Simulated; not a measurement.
## Quasiparticle gap of InP (honeycomb monolayer)

How far does one-shot GW move the PBEsol gap of InP (honeycomb monolayer)?

Program: an electronic-structure code. Level of theory: PBEsol, then G0W0 on it, plane waves, PAW. Results are calculated unless marked as measured.

### Step 1. Starting point

The cell holds 2 atoms: 1 In and 1 P. Cell: a = 4.172 Å, b = 4.172 Å, c = 24.200 Å, α = 90.0°, β = 90.0°, γ = 120.0°. Vacuum lies along c.

Structure file:

```cif
data_structure
_symmetry_space_group_name_H-M 'P 1'
_symmetry_Int_Tables_number 1
_cell_length_a 4.1723
_cell_length_b 4.1723
_cell_length_c 24.2000
_cell_angle_alpha 90.000
_cell_angle_beta 90.000
_cell_angle_gamma 120.000
_cell_volume 364.83
loop_
_atom_site_label
_atom_site_type_symbol
_atom_site_fract_x
_atom_site_fract_y
_atom_site_fract_z
_atom_site_occupancy
In1 In 0.33333 0.66667 0.49010 1
P2 P 0.66667 0.33333 0.50990 1
```

The structure was relaxed with PBEsol. The runs that relaxed it are not among those shown. The Coulomb interaction is cut off across the vacuum.

### Step 2. Bands along the symmetry lines

Levels along a band path, at the cheap level, show where the edges lie and whether the meshes to come will hold them.

This step: DFT, PBEsol, plane waves, PAW; PAW set soft_1.

Input file input.yaml:

```yaml
crystal:
  lattice:
    - [4.1722798442, 0.0, 0.0]
    - [-2.0861399221, 3.6133003367, 0.0]
    - [0.0, 0.0, 24.2]
  atoms:
    - { symbol: In, position: [0.3333333333, 0.6666666667, 0.4901038385] }
    - { symbol: P, position: [0.6666666667, 0.3333333333, 0.5098961615] }
  periodic: [true, true, false]
kpoints:
  mp_grid: { grid: [6, 6, 1] }
  band_path:
    path:
      - [0, 0, 0]
      - [0.5, 0, 0]
      - [0.3333333333333, 0.3333333333333, 0]
      - [0, 0, 0]
    npoints: 10
hamiltonian:
  xc: pbesol
  pseudopotentials: { kind: paw, paw: { folder: soft_1 }, xc_functional: pbe }
scf:
  occupations: { method: fermi_dirac, width: 0.02 }
  n_extra_bands: 4
output:
  eigenvalues: true
  write_density: true
  write_potential: true
  elf: true
  volumetric_format: npy
```

Started as:

```console
> dft run input.yaml --threads 8 --pin off --max-ram 17510MiB --backend cpu --events-out ev --progress --plain --runs-dir out
```

Numbers of over 12 decimals in the logs are rounded to 6 here.

The program printed:

```text
scf.n_extra_bands = 4 over 9 filled bands (N_el = 18.0): the run solves 13 bands
Engine: dft, aarch64-unknown-linux-gnu
Pseudopotentials: kind: paw
Pseudopotential: In, paw, valence charge 13, recommended cutoff 420 eV (normal), soft_1/In.paw
Pseudopotential: P, paw, valence charge 5, recommended cutoff 420 eV (normal), soft_1/P.paw
Functional definition: PBEsol
  exchange = pbesol_x
  correlation = pbesol_c
Crystal: 2 atoms, lattice volume = 364.832 Å³
Basis set: ecut = 420 eV, 7035 PW (Γ)
Bands: 13, of which v1, the nominal top of the filled ones, is band 9 counted from 1 (8 counted from 0)
Symmetry: 6 space group operations
Space group: P3m1 (ITA 156), of the structure as read, at distance tolerance 7.1e-5 Å
k-points: 7 of 36 (time reversal used)
Non-local potential: In, projectors of the file, l = 0: 2, l = 1: 2, l = 2: 2, l = 3: 1
Non-local potential: P, projectors of the file, l = 0: 2, l = 1: 2, l = 2: 1
PAW form: soft (Blöchl's): semilocal exchange-correlation on the pseudo side does not see the compensation charge
PAW frozen core: In, regenerated for the run's functional, and the local potential with it (the file was generated under x = pbe(κ = 0.804, μ = 0.219515), c = pbe(β = 0.066725))
PAW frozen core: P, regenerated for the run's functional, and the local potential with it (the file was generated under x = pbe(κ = 0.804, μ = 0.219515), c = pbe(β = 0.066725))
PAW one-centre angular grid: In, 590 points (default); XC on 64 Gauss nodes
PAW one-centre angular grid: P, 110 points (default); XC on 64 Gauss nodes
Initial density: superposition of atomic densities (neutral atoms: chi_scale 0, normalization atom)
Initial wavefunctions: pseudopotential atomic-orbital guess
Functional: x = pbesol(κ = 0.804, μ = 0.123457), c = pbesol(β = 0.046)
SCF iter   1: F=—  HF=-6265.535654 eV  |F-HF|=—  |Δ(HF+E_count)|=         —  Δρ=1.60e-2  dr2=2.36e0  ethr=3.10e-3  ⟨swp⟩=12.6  Hψ=956  notcnv=0
preconditioner: auto → none  [insulator: Δε(μ)=1.606 eV  Ē_g=13.724 eV  σ=0.020 eV  W_gap=1.00  n_scr=12 (ndim 8)  ℏωp=8.2 eV  f_vac=0.767  D(μ)=0.00/eV (n_scr^D=0)  ε∞_Penn≈1.4]
SCF iter   2: F=—  HF=-6265.246852 eV  |F-HF|=—  |Δ(HF+E_count)|=   2.89e-1  Δρ=1.08e-2  dr2=1.92e0  ethr=3.10e-3  ⟨swp⟩=4.4  Hψ=306  notcnv=0
SCF iter   3: F=—  HF=-6264.939244 eV  |F-HF|=—  |Δ(HF+E_count)|=   3.08e-1  Δρ=4.89e-3  dr2=2.42e-1  ethr=3.10e-3  ⟨swp⟩=5.0  Hψ=389  notcnv=0
SCF iter   4: F=—  HF=-6264.895249 eV  |F-HF|=—  |Δ(HF+E_count)|=   4.40e-2  Δρ=2.42e-3  dr2=2.13e-2  ethr=1.34e-3  ⟨swp⟩=4.1  Hψ=247  notcnv=0
SCF iter   5: F=—  HF=-6264.894002 eV  |F-HF|=—  |Δ(HF+E_count)|=   1.25e-3  Δρ=4.83e-4  dr2=2.24e-3  ethr=1.18e-4  ⟨swp⟩=4.6  Hψ=244  notcnv=0
SCF iter   6: F=—  HF=-6264.893622 eV  |F-HF|=—  |Δ(HF+E_count)|=   3.80e-4  Δρ=1.14e-4  dr2=1.24e-4  ethr=1.24e-5  ⟨swp⟩=3.3  Hψ=202  notcnv=0
SCF iter   7: F=—  HF=-6264.893606 eV  |F-HF|=—  |Δ(HF+E_count)|=   1.60e-5  Δρ=2.30e-5  dr2=1.97e-6  ethr=6.90e-7  ⟨swp⟩=2.7  Hψ=163  notcnv=0
SCF iter   8: F=—  HF=-6264.893569 eV  |F-HF|=—  |Δ(HF+E_count)|=   3.73e-5  Δρ=6.97e-6  dr2=5.55e-7  ethr=1.09e-8  ⟨swp⟩=3.3  Hψ=198  notcnv=0
SCF iter   9: F=-6264.893569 eV  HF=-6264.893569 eV  |F-HF|=7.95e-10  |Δ(HF+E_count)|=  8.77e-10  Δρ=9.20e-7  dr2=3.56e-9  ethr=5.56e-10  ⟨swp⟩=4.9  Hψ=493  notcnv=0
SCF 1 converged in 9 iterations: F = -6264.893569 eV  dr2 = 3.56e-9
  greatest PAW one-centre occupation: 0.982 electrons in one spin orbital (limit 2), on the In atom at site 0 (counted from 0), in its partial waves of l = 2
NSCF: frozen V_eff on 31 k-points
WARN: The output density's exchange-correlation potential varies sharply where the density is thin. Do not read a vacuum level from v_tot or v_xc, or from such a field of the output density. On a cell that repeats whose density bears no net charge and no dipole along the vacuum's axis use v_es (v_loc + v_h of the components); under efield.dipole_correction with no amplitude use v_es + v_field, which holds any externa [...]
SCF converged after 9 iterations
Free energy (F): -6264.893569 eV
Harris-Foulkes:  -6264.893569 eV  (|F-HF|=7.95e-10)
Internal energy: -6264.893569 eV  (E = F + TS)
E sigma→0 (E₀):  -6264.893569 eV
Fermi energy:    -4.627594 eV
--- Per-component energies (eV) ---
  E_band       = -264.663217
  E_kinetic    = 285.664912
  E_local      = -11742.806852  (includes V_loc(G=0)·N_el)
  E_nonlocal   = 361.031751
  E_hartree    = 5632.397502
  E_xc         = -212.414092
  E_vxc        = -148.708340  (∫ρ·V_xc dr)
  E_paw        = -4681.011111  (= ΣΔE_a)
  E_vpaw       = -284.639956  (= ΣTr[D̂ρ^β])
  E_aug_tail   = 0.000141  (compensation charges beyond the density's cutoff)
  E_ewald      = 4091.962180
  E_core_change = 0.282000  (= ΣΔE_core)
  E_smearing   = -0.000000  (= −TS)
  E_closure    = -0.000000  (closes the sum)
  Σ components = -6264.893569   (vs F -6264.893569, Δ=0.00e0)
--- Band table (eV; the first three rows and the last of 7) ---
  k-point 0: bands = [... 5 lower, -15.4009, -7.2229, -5.3932, -5.3932, -4.0526, -1.5553, -0.2637, -0.2637]
  k-point 1: bands = [... 5 lower, -15.1602, -7.5928, -6.5908, -5.8272, -2.8586, -1.4208 (-1.4208°), -0.3539, 0.1051]
  k-point 2: bands = [... 5 lower, -14.5214, -9.5119, -6.4929, -6.0888, -2.8295, -1.9914, 0.2258, 1.0240]
  k-point 6: bands = [... 5 lower, -13.7726, -10.4893, -8.2214, -5.2164, -3.0544, 0.2111, 0.2982, 1.7178]
  ° read free of the cell's end (the report's vacuum.weakly_bound_levels)
```

Elapsed: 1.9 s, on 8 threads of Arm Neoverse V1, shared host; peak memory 0.59 GiB; 13 s of CPU time.

This step gave:

* filled bands: 9
* gap: 1.164 eV
* valence top at: K
* conduction bottom at: Γ
* least direct gap: 1.341 eV
* cell height: 24.2 Å
* thickness between outer atoms: 0.4790 Å
* ionisation potential (top face): 5.688 eV
* electron affinity (top face): 4.524 eV

The gap is indirect, with the least direct gap 0.18 eV higher.

Electronic bands along the path, in eV, zero at the top of the highest nominally filled band:

```
  point  band 6  band 7  band 8  band 9  band 10  band 11  band 12  band 13
      Γ  -10.18   -2.01   -0.18   -0.18     1.16     3.66     4.95     4.95
halfway   -9.66   -3.34   -1.22   -0.97     2.52     3.59     5.20     5.66
      M   -8.82   -5.29   -1.55   -0.37     2.04     2.75     6.24     6.94
halfway   -8.71   -5.25   -2.39   -0.19     2.20     3.92     6.03     6.85
      K   -8.56   -5.27   -3.00    0.00     2.16     5.43     5.51     6.93
halfway   -9.50   -3.69   -1.52   -1.03     2.91     4.17     4.72     5.56
      Γ  -10.18   -2.01   -0.18   -0.18     1.16     3.66     4.95     4.95
```

The electronic bands as a text plot (rows in eV, shown from -8.0 to 5.0 only):

```
    4.7 |+++++++                     +         +++  +++++++++++++
    4.1 |                          ++             +++++++++
    3.6 |+++++++++++++            +                        ++++++
    3.1 |             ++++     +++                  +++++
    2.5 |     ++++++++++  +++++              +++++++     ++
    2.0 |   ++          +++++++++++++++++++++              ++
    1.4 | ++                                                 +++
    0.9 |+                                                      +
    0.4 |
   -0.2 |*****            *********************            ******
   -0.7 | **  ******  ****                     *****     **  ***
   -1.3 |   **************                          *********
   -1.8 |*****            ********                ****     ******
   -2.3 |     **                  ***          ***       **
   -2.9 |       **                   **********       ***
   -3.4 |         **
   -4.0 |           **                              **
   -4.5 |             **                       *****
   -5.0 |               ***********************
   -5.6 |
   -6.1 |
   -6.7 |
   -7.2 |
   -7.7 |
         Γ                   M           K                      Γ
```

ELF in the ca plane at fractional y = 0.333, with atoms of P within 0.2 Å of it. It is the smooth field of the valence electrons, not physical close to the nuclei.

Values, 6 rows by 16 columns, each cell a mean:
```
0.00 0.00 0.00 0.00 0.01 0.07 0.32 0.66 0.76 0.71 0.31 0.03 0.00 0.00 0.00 0.00
0.00 0.00 0.00 0.00 0.01 0.11 0.44 0.70 0.27 0.88 0.55 0.09 0.00 0.00 0.00 0.00
0.00 0.00 0.00 0.00 0.01 0.10 0.42 0.72 0.46 0.86 0.51 0.08 0.00 0.00 0.00 0.00
0.00 0.00 0.00 0.00 0.00 0.05 0.28 0.56 0.69 0.58 0.21 0.02 0.00 0.00 0.00 0.00
0.00 0.00 0.00 0.00 0.00 0.03 0.19 0.27 0.25 0.12 0.02 0.00 0.00 0.00 0.00 0.00
0.00 0.00 0.00 0.00 0.00 0.04 0.20 0.31 0.33 0.21 0.04 0.00 0.00 0.00 0.00 0.00
```
Columns run along c (16.0 Å, from fractional 0.17 to 0.83 of the cell), rows up along a (4.2 Å). Atoms in or near the plane, at fractional coordinates: P at (0.51, 0.67).

Valence density in the ca plane at fractional y = 0.333, with atoms of P within 0.2 Å of it. It is the smooth field of the valence electrons, not physical close to the nuclei.

Ten even steps from '0' (0.00 e/Å³) to '9' (0.65 e/Å³), each cell a mean:
```
00000000000000000001246542100000000000000000
00000000000000000001479985200000000000000000
00000000000000000002597697310000000000000000
00000000000000000002694288310000000000000000
00000000000000000002598797310000000000000000
00000000000000000001369974100000000000000000
00000000000000000001245532100000000000000000
00000000000000000001233211000000000000000000
00000000000000000001233210000000000000000000
00000000000000000001233210000000000000000000
00000000000000000001233321000000000000000000
```
Columns run along c (16.0 Å, from fractional 0.17 to 0.83 of the cell), rows up along a (4.2 Å). Atoms in or near the plane, at fractional coordinates: P at (0.51, 0.67).

(Continued in part 2 of 2.)

[Paths, hosts, dates, memory and timing lines, banners, echoed tables and standing remarks are left out of the program output.]

[Logs are printed without paths, hosts, clocks, repeated set-up lines and the standing remarks that a program may print on its own settings, such as how far it seeks lower states.]

[Runs of the session that timed out or met a known fault of the program may be left out.]

[Cells called generated may have been cut or substituted from an entry of the Crystallography Open Database or the Materials Project.]

[Hosts, paths, dates, database ids (printed as entryN), source tags and the programs' standing remarks are cut or masked in the printed files.]
